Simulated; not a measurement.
# What other settings do to the phonons of BeTe (model cell, started as NiAs type), part 2 of 3

Which inputs matter for the phonons of BeTe (model cell, started as NiAs type), and which break the run?

DFT PBEsol, scalar-relativistic, plane waves, PAW; PAW set soft_1.

So far, highest frequency on the path or at a solved wavevector (cm⁻¹): step 3 (phonons on a q mesh) 400.

The structure was built from a prototype and need not be the compound's stable phase.

### 4. Test: a typed displacement of 0.3 Å

The change under test: a typed displacement of 0.3 Å. A short step drowns in force noise and a long one picks up anharmonic terms. Against the base run the input also has finite displacements, to which this key belongs, in place of linear response, in the unit cell and a cap on SCF iterations.

input.yaml reads:

```yaml
crystal:
  lattice:
    - [3.8041549245, 3.0095e-06, 0.0]
    - [-1.9020800686, 3.2944932997, 0.0]
    - [0.0, 0.0, 5.9705706209]
  atoms:
    - { symbol: Be, position: [0.0, 0.0, 0.0] }
    - { symbol: Be, position: [0.0, 0.0, 0.5] }
    - { symbol: Te, position: [0.3333333333, 0.6666666667, 0.25] }
    - { symbol: Te, position: [0.6666666667, 0.3333333333, 0.75] }
kpoints:
  mp_grid: { grid: [12, 12, 8] }
hamiltonian:
  xc: pbesol
  pseudopotentials: { kind: paw, paw: { folder: soft_1 }, xc_functional: pbe }
scf:
  occupations: { method: methfessel_paxton, width: 0.2 }
  max_iter: 90
output:
  eigenvalues: true
phonons:
  method: fd
  supercell: [1, 1, 1]
  amplitude: 0.3
```

Command:

```console
$ dft run input.yaml --threads 4 --pin off --max-ram 10240MiB --backend cpu --events-out ev --progress --plain --runs-dir out
```

Numbers of over 12 decimals in the logs are rounded to 6 here.

What it wrote:

```text
[...]
Crystal: 4 atoms, lattice volume = 74.828 Å³
Basis set: ecut = 420 eV, 1459 PW (Γ), exchange–correlation on 54×54×80 points (8 copies of the dense FFT grid, shifted against one another)
Bands: 22, of which v1, the nominal top of the filled ones, is band 18 counted from 1 (17 counted from 0)
Symmetry: 24 space group operations
k-points: 95 of 1152
[...]
SCF iter   1: F=—  HF=-13983.629930 eV  |F-HF|=—  |Δ(HF+E_count)|=         —  Δρ=1.83e-2  dr2=2.05e-1  ethr=3.10e-3  ⟨swp⟩=6.4  Hψ=10508  notcnv=0
[...]
SCF iter   9: F=-13983.591155 eV  HF=-13983.591155 eV  |F-HF|=5.46e-12  |Δ(HF+E_count)|=  1.76e-10  S|Δr|=    0.00e0  Δρ=2.24e-7  dr2=4.95e-11  ethr=2.78e-12  ⟨swp⟩=4.9  Hψ=7300  notcnv=0
SCF 1 converged in 9 iterations: F = -13983.591155 eV  dr2 = 4.95e-11
[...]
Symmetry: 2 space group operations
k-points: 320 of 1152 (time reversal used)
[...]
SCF iter  10: F=-13983.505629 eV  HF=-13983.505629 eV  |F-HF|=1.82e-11  |Δ(HF+E_count)|=    0.00e0  S|Δr|=    0.00e0  Δρ=2.46e-7  dr2=5.65e-11  ethr=1.00e-12  ⟨swp⟩=5.0  Hψ=28209  notcnv=0
SCF 2 converged in 10 iterations: F = -13983.505629 eV  dr2 = 5.65e-11
[...]
Symmetry: 6 space group operations
k-points: 131 of 1152 (time reversal used)
[...]
SCF iter  11: F=-13983.374487 eV  HF=-13983.374487 eV  |F-HF|=3.64e-12  |Δ(HF+E_count)|=  2.91e-11  S|Δr|=    0.00e0  Δρ=9.09e-8  dr2=1.07e-11  ethr=1.00e-12  ⟨swp⟩=5.0  Hψ=9721  notcnv=0
SCF 3 converged in 11 iterations: F = -13983.374487 eV  dr2 = 1.07e-11
k-points: 370 of 1152 (time reversal used)
[...]
SCF iter  10: F=-13983.438968 eV  HF=-13983.438968 eV  |F-HF|=1.82e-11  |Δ(HF+E_count)|=  2.49e-10  S|Δr|=    0.00e0  Δρ=1.72e-7  dr2=3.43e-11  ethr=1.00e-12  ⟨swp⟩=3.9  Hψ=35860  notcnv=0
SCF 4 converged in 10 iterations: F = -13983.438968 eV  dr2 = 3.43e-11
the harmonic batch is solved at displacements of 0.0375 Å and a dr2 threshold of 1.0e-9 eV too, to whose constants those of the typed 0.3 Å and 1.0e-9 eV are held (scf.occupations.method, Limitations)
SCF iter   1: F=—  HF=-13983.629930 eV  |F-HF|=—  |Δ(HF+E_count)|=         —  Δρ=1.83e-2  dr2=2.05e-1  ethr=3.10e-3  ⟨swp⟩=6.4  Hψ=10508  notcnv=0
[...]
SCF iter   9: F=-13983.591155 eV  HF=-13983.591155 eV  |F-HF|=5.46e-12  |Δ(HF+E_count)|=  1.76e-10  S|Δr|=    0.00e0  Δρ=2.24e-7  dr2=4.95e-11  ethr=2.78e-12  ⟨swp⟩=4.9  Hψ=7300  notcnv=0
SCF 5 converged in 9 iterations: F = -13983.591155 eV  dr2 = 4.95e-11
[...]
SCF iter   8: F=-13983.590265 eV  HF=-13983.590265 eV  |F-HF|=1.46e-11  |Δ(HF+E_count)|=  6.91e-11  S|Δr|=    0.00e0  Δρ=3.51e-7  dr2=8.21e-11  ethr=1.00e-12  ⟨swp⟩=5.0  Hψ=28221  notcnv=0
SCF 6 converged in 8 iterations: F = -13983.590265 eV  dr2 = 8.21e-11
[...]
SCF iter   8: F=-13983.587847 eV  HF=-13983.587847 eV  |F-HF|=1.46e-11  |Δ(HF+E_count)|=  3.09e-11  S|Δr|=    0.00e0  Δρ=1.93e-7  dr2=2.46e-11  ethr=1.00e-12  ⟨swp⟩=5.0  Hψ=11056  notcnv=0
SCF 7 converged in 8 iterations: F = -13983.587847 eV  dr2 = 2.46e-11
[...]
SCF iter   8: F=-13983.588749 eV  HF=-13983.588749 eV  |F-HF|=3.64e-11  |Δ(HF+E_count)|=  8.37e-11  S|Δr|=    0.00e0  Δρ=2.48e-7  dr2=5.35e-11  ethr=1.00e-12  ⟨swp⟩=5.0  Hψ=32554  notcnv=0
SCF 8 converged in 8 iterations: F = -13983.588749 eV  dr2 = 5.35e-11
WARN: the harmonic batch is taken at displacements of 0.0375 Å and a dr2 threshold of 1.0e-9 eV from here on, in place of the typed 0.3 Å and 1.0e-9 eV, a step that its levels, its solves or its constants may not bear out (scf.occupations.method, Limitations); of what is allowed (1 % of a squared frequency or a pattern's product, and what the solves leave) the two part by 257.01
[...]
SCF iter   1: F=—  HF=-13983.629930 eV  |F-HF|=—  |Δ(HF+E_count)|=         —  Δρ=1.83e-2  dr2=2.05e-1  ethr=3.10e-3  ⟨swp⟩=6.4  Hψ=10508  notcnv=0
[...]
SCF iter   9: F=-13983.591155 eV  HF=-13983.591155 eV  |F-HF|=5.46e-12  |Δ(HF+E_count)|=  1.76e-10  S|Δr|=    0.00e0  Δρ=2.24e-7  dr2=4.95e-11  ethr=2.78e-12  ⟨swp⟩=4.9  Hψ=7300  notcnv=0
SCF 9 converged in 9 iterations: F = -13983.591155 eV  dr2 = 4.95e-11
[...]
SCF iter   8: F=-13983.590934 eV  HF=-13983.590934 eV  |F-HF|=7.28e-12  |Δ(HF+E_count)|=  2.18e-11  S|Δr|=    0.00e0  Δρ=1.73e-7  dr2=2.19e-11  ethr=1.00e-12  ⟨swp⟩=5.0  Hψ=28159  notcnv=0
SCF 10 converged in 8 iterations: F = -13983.590934 eV  dr2 = 2.19e-11
[...]
SCF iter   7: F=-13983.590328 eV  HF=-13983.590328 eV  |F-HF|=3.64e-11  |Δ(HF+E_count)|=  2.33e-10  S|Δr|=    0.00e0  Δρ=2.50e-7  dr2=9.31e-11  ethr=1.00e-12  ⟨swp⟩=3.8  Hψ=12372  notcnv=0
SCF 11 converged in 7 iterations: F = -13983.590328 eV  dr2 = 9.31e-11
[...]
SCF iter   7: F=-13983.590553 eV  HF=-13983.590553 eV  |F-HF|=5.09e-11  |Δ(HF+E_count)|=  1.24e-10  S|Δr|=    0.00e0  Δρ=3.24e-7  dr2=7.44e-11  ethr=1.00e-12  ⟨swp⟩=5.0  Hψ=32559  notcnv=0
SCF 12 converged in 7 iterations: F = -13983.590553 eV  dr2 = 7.44e-11
the harmonic batch is taken at displacements of 0.01875 Å and a dr2 threshold of 1.0e-9 eV from here on, in place of 0.0375 Å and 1.0e-9 eV, a step that its levels, its solves or its constants may not bear out (scf.occupations.method, Limitations); of what is allowed (1 % of a squared frequency or a pattern's product, and what the solves leave) the two part by 2.46
[...]
SCF iter   1: F=—  HF=-13983.629930 eV  |F-HF|=—  |Δ(HF+E_count)|=         —  Δρ=1.83e-2  dr2=2.05e-1  ethr=3.10e-3  ⟨swp⟩=6.4  Hψ=10508  notcnv=0
[...]
SCF iter   9: F=-13983.591155 eV  HF=-13983.591155 eV  |F-HF|=9.09e-12  |Δ(HF+E_count)|=  1.76e-10  S|Δr|=    0.00e0  Δρ=2.24e-7  dr2=4.94e-11  ethr=2.44e-12  ⟨swp⟩=5.0  Hψ=7345  notcnv=0
SCF 13 converged in 9 iterations: F = -13983.591155 eV  dr2 = 4.94e-11
[...]
SCF iter   7: F=-13983.591100 eV  HF=-13983.591100 eV  |F-HF|=3.27e-11  |Δ(HF+E_count)|=  5.82e-10  S|Δr|=    0.00e0  Δρ=2.86e-7  dr2=6.54e-11  ethr=1.00e-12  ⟨swp⟩=4.0  Hψ=31151  notcnv=0
SCF 14 converged in 7 iterations: F = -13983.591100 eV  dr2 = 6.54e-11
[...]
SCF iter   7: F=-13983.590948 eV  HF=-13983.590948 eV  |F-HF|=4.37e-11  |Δ(HF+E_count)|=  8.19e-11  S|Δr|=    0.00e0  Δρ=2.57e-7  dr2=7.44e-11  ethr=1.00e-12  ⟨swp⟩=5.0  Hψ=11451  notcnv=0
SCF 15 converged in 7 iterations: F = -13983.590948 eV  dr2 = 7.44e-11
[...]
SCF iter   7: F=-13983.591004 eV  HF=-13983.591004 eV  |F-HF|=1.27e-11  |Δ(HF+E_count)|=  4.73e-11  S|Δr|=    0.00e0  Δρ=2.03e-7  dr2=2.76e-11  ethr=1.00e-12  ⟨swp⟩=5.0  Hψ=27484  notcnv=0
SCF 16 converged in 7 iterations: F = -13983.591004 eV  dr2 = 2.76e-11
[...]
SCF converged after 9 iterations
[...]
Free energy (F): -13983.591155 eV
[...]
Internal energy: -13983.591475 eV  (E = F + TS)
E sigma→0 (E₀):  -13983.591235 eV
Entropy (-TS):   0.000321 eV (0.080 meV/atom)
Fermi energy:    10.300868 eV
[...]
--- Band table (eV; the first three rows and the last of 95) ---
  k-point 0: bands = [... 14 lower, 9.5205, 9.7648, 9.7648, 10.6962, 12.5532, 12.8174, 13.9520, 13.9520]
  k-point 1: bands = [... 14 lower, 9.5411, 9.7705, 9.7705, 10.1788, 12.5844, 12.9392, 13.8721, 13.8721]
  k-point 2: bands = [... 14 lower, 9.5966, 9.5966, 9.7796, 9.7796, 12.6723, 13.0514, 13.7140, 13.7140]
  k-point 94: bands = [... 14 lower, 4.6991, 4.6991, 9.9402, 9.9402, 12.4950, 12.4950, 12.9194, 12.9194]
--- Phonons: 3 displaced members + reference (amplitude 0.009375 Å, Σ member SCF iterations 21) ---
  symmetry images taken by strict's conditions (phonons.symmetry_images: auto; settled by no image being taken that strict refuses)
  ASR residual: 9.089e-4 → 0.000e0 eV/Å²; symmetrization residual: 2.672e-4 eV/Å²
  largest component of a force at the reference: 1.9e-16 eV/Å
  ASR residual per site (eV/Å²): 9.09e-4 9.09e-4 7.74e-4 7.74e-4
[...]
```

Elapsed: 2.4 min, on 4 threads of Arm Neoverse V1, shared host; peak memory 0.84 GiB; 9.3 min of CPU time.

Numbers from this step:

| Item | Value |
| --- | --- |
| sum-rule residual before enforcement | 9.09e-4 eV/Å² |
| lowest optical zone-centre mode | -177.6 cm⁻¹ |

Patterns of degenerate modes are one choice out of their space. The modes at Γ (shares of kinetic energy by element, %) (negative means imaginary):

```
mode  frequency (cm⁻¹)  symmetry  Be %  Te %
   1            -177.6       A2u    93     7
   2               0.0  acoustic     7    93
   3               0.0  acoustic     7    93
   4               0.0  acoustic     7    93
   5              82.9       E2u   100     0
   6              82.9       E2u   100     0
   7             105.3       E2g     0   100
   8             105.3       E2g     0   100
   9             148.8       B1g     0   100
  10             230.4       E1u    93     7
  11             230.4       E1u    93     7
  12             379.4       B2u   100     0
```

With finite displacements and a typed displacement of 0.3 Å in place of linear response, the modes at Γ move by up to 0.1 cm⁻¹. The program judged the typed step too long and went on with 0.009375 Å, as its log says.

### 5. Test: response accuracy low

The change under test: response accuracy low. The key sets when the response loops end. Against the base run the input also has a 2×2×2 q mesh.

input.yaml, the sections that differ from step 4:

```yaml
scf:
  occupations: { method: methfessel_paxton, width: 0.2 }
phonons:
  method: dfpt
  qmesh: [2, 2, 2]
  temperatures: { t_max: 1000, t_step: 50 }
  qpath:
    path:
      - [[0.0, 0.0, 0.0], [0.5, 0.0, 0.0], [0.33333333, 0.33333333, 0.0], [0.0, 0.0, 0.0], [0.0, 0.0, 0.5], [0.5, 0.0, 0.5], [0.33333333, 0.33333333, 0.5], [0.0, 0.0, 0.5]]
      - [[0.5, 0.0, 0.5], [0.5, 0.0, 0.0]]
      - [[0.33333333, 0.33333333, 0.5], [0.33333333, 0.33333333, 0.0]]
    npoints: 10
  response_accuracy: low
# crystal, kpoints, hamiltonian, output: as in step 4
```

What it wrote:

```text
Warning: phonons: the dynamical matrix that this run interpolates holds no multipole term above the dipole-dipole one, and a site of this crystal is no centre of inversion, so its interpolated transverse optical and acoustic branches and sound speeds can stay off near Gamma, and the density of states and the thermodynamics with them. What a run solves at a wave vector of phonons.qpoints, Gamma apart, where the deck admits one, is free of this, and under fd what a larger phonons.supercell samples
Engine: dft, aarch64-unknown-linux-gnu
Pseudopotentials: kind: paw
Pseudopotential: Be, paw, valence charge 2, recommended cutoff 420 eV (normal), soft_1/Be.paw
Pseudopotential: Te, paw, valence charge 16, recommended cutoff 420 eV (normal), soft_1/Te.paw
Functional definition: PBEsol
  exchange = pbesol_x
  correlation = pbesol_c
Crystal: 4 atoms, lattice volume = 74.828 Å³
Basis set: ecut = 420 eV, 1459 PW (Γ), exchange–correlation on 54×54×80 points (8 copies of the dense FFT grid, shifted against one another)
Bands: 22, of which v1, the nominal top of the filled ones, is band 18 counted from 1 (17 counted from 0)
Symmetry: 24 space group operations
k-points: 95 of 1152
Non-local potential: Be, projectors of the file, l = 0: 2, l = 1: 2, l = 2: 1
Non-local potential: Te, projectors of the file, l = 0: 2, l = 1: 2, l = 2: 2, l = 3: 1
PAW form: soft (Blöchl's): semilocal exchange-correlation on the pseudo side does not see the compensation charge
PAW frozen core: Be, regenerated for the run's functional, and the local potential with it (the file was generated under x = pbe(κ = 0.804, μ = 0.219515), c = pbe(β = 0.066725))
PAW frozen core: Te, regenerated for the run's functional, and the local potential with it (the file was generated under x = pbe(κ = 0.804, μ = 0.219515), c = pbe(β = 0.066725))
PAW one-centre angular grid: Be, 110 points (default); XC on 64 Gauss nodes
PAW one-centre angular grid: Te, 590 points (default); XC on 64 Gauss nodes
Initial density: superposition of atomic densities (chi_scale 0.1, normalization cell, long waves kept (reshape's long-wave potential 0.00 eV rms))
Initial wavefunctions: pseudopotential atomic-orbital guess
Functional: x = pbesol(κ = 0.804, μ = 0.123457), c = pbesol(β = 0.046)
SCF iter   1: F=—  HF=-13983.629947 eV  |F-HF|=—  |Δ(HF+E_count)|=         —  Δρ=1.83e-2  dr2=2.05e-1  ethr=3.10e-3  ⟨swp⟩=6.4  Hψ=10515  notcnv=0
preconditioner: auto → Kerker (q_TF=auto, 2.415 Å⁻¹)  [metal: Δε(μ)=0.069 eV  Ē_g=8.395 eV  σ=0.200 eV  W_gap=0.27  n_scr=22 (ndim 8)  ℏωp=17.2 eV  f_vac=0.000  D(μ)=0.71/eV (n_scr^D=2)]
SCF iter   2: F=—  HF=-13983.607744 eV  |F-HF|=—  |Δ(HF+E_count)|=   2.22e-2  S|Δr|=    0.00e0  Δρ=1.15e-2  dr2=9.05e-2  ethr=5.70e-4  ⟨swp⟩=1.0  Hψ=2850  notcnv=0
SCF iter   3: F=—  HF=-13983.591328 eV  |F-HF|=—  |Δ(HF+E_count)|=   1.64e-2  S|Δr|=    0.00e0  Δρ=1.86e-3  dr2=4.40e-3  ethr=2.51e-4  ⟨swp⟩=2.1  Hψ=2425  notcnv=0
SCF iter   4: F=—  HF=-13983.591113 eV  |F-HF|=—  |Δ(HF+E_count)|=   2.15e-4  S|Δr|=    0.00e0  Δρ=4.79e-4  dr2=2.10e-4  ethr=1.22e-5  ⟨swp⟩=2.0  Hψ=2823  notcnv=0
SCF iter   5: F=—  HF=-13983.591157 eV  |F-HF|=—  |Δ(HF+E_count)|=   4.39e-5  S|Δr|=    0.00e0  Δρ=1.19e-4  dr2=1.02e-5  ethr=5.85e-7  ⟨swp⟩=2.9  Hψ=3921  notcnv=0
SCF iter   6: F=—  HF=-13983.591155 eV  |F-HF|=—  |Δ(HF+E_count)|=   2.21e-6  S|Δr|=    0.00e0  Δρ=3.30e-5  dr2=8.96e-7  ethr=2.84e-8  ⟨swp⟩=2.0  Hψ=3794  notcnv=0
SCF iter   7: F=—  HF=-13983.591155 eV  |F-HF|=—  |Δ(HF+E_count)|=   1.34e-7  S|Δr|=    0.00e0  Δρ=7.38e-6  dr2=3.28e-8  ethr=2.49e-9  ⟨swp⟩=2.0  Hψ=3807  notcnv=0
SCF iter   8: F=—  HF=-13983.591155 eV  |F-HF|=—  |Δ(HF+E_count)|=   1.72e-9  S|Δr|=    0.00e0  Δρ=1.08e-6  dr2=1.11e-9  ethr=9.11e-11  ⟨swp⟩=1.7  Hψ=2453  notcnv=0
SCF iter   9: F=—  HF=-13983.591155 eV  |F-HF|=—  |Δ(HF+E_count)|=  1.46e-10  S|Δr|=    0.00e0  Δρ=2.14e-7  dr2=4.45e-11  ethr=3.09e-12  ⟨swp⟩=2.2  Hψ=3004  notcnv=0
SCF iter  10: F=-13983.591155 eV  HF=-13983.591155 eV  |F-HF|=3.64e-12  |Δ(HF+E_count)|=  1.09e-11  S|Δr|=    0.00e0  Δρ=3.27e-8  dr2=1.10e-12  ethr=1.00e-12  ⟨swp⟩=6.1  Hψ=9177  notcnv=0
SCF 1 converged in 10 iterations: F = -13983.591155 eV  dr2 = 1.10e-12
[...]
eigensolver tolerance schedule: the retry pair's looser diagonalisation over-reported the residual by 142860.59 of it (diagonalisation noise at an unbounded share of the residual, at the tolerance the schedule requests for it); recorded, not acted on — ethr = c·dr2/N_el stays at c = 1.0e-1
[...]
SCF 2 converged in 5 iterations: F = -13983.591155 eV  dr2 = 8.09e-12
phonons: the bands overlap, so this run is a metal and interpolates without the dipole-dipole term. If the crystal is really an insulator or semiconductor, its LO-TO splitting is missing
NSCF: frozen V_eff on 95 k-points
NSCF: frozen V_eff on 580 k-points
DFPT response loops at q = (0, 0, 0) (fractional): preconditioner auto → Kerker (q_TF=auto, 2.415 Å⁻¹) (partly filled bands, converged f_vac=0.000); β = 1.00, the filter's whole step (`scf.mixing.beta` (0.50) is not read by the response loops under this deck's `scf.mixing.preconditioner`; to damp them name `kerker` or `kerker_dos`, under which they read `scf.mixing.beta`, and type it under 1.00, their step now; both keys bind the ground state too); Broyden in place of MSR1
NSCF: frozen V_eff on 1160 k-points
DFPT response loops at q = (0, 0, -0.5) (fractional): mixed as the last ones told, above
NSCF: frozen V_eff on 1160 k-points
DFPT response loops at q = (0, -0.5, 0) (fractional): mixed as the last ones told, above
NSCF: frozen V_eff on 1160 k-points
DFPT response loops at q = (0, -0.5, -0.5) (fractional): mixed as the last ones told, above
```

The job ended after 4 min (4 threads; peak memory 2.4 GiB).

The run was cut off at the time limit after its SCF cycle had converged; no result of it is taken.

The program's message: “Warning:”

[end of part 2 of 3]

[Logs are printed without paths, hosts, clocks, repeated set-up lines and the standing remarks that a program may print on its own settings, such as how far it seeks lower states.]

[Hosts, paths, dates, database ids (printed as entryN), source tags and the programs' standing remarks are cut or masked in the printed files.]
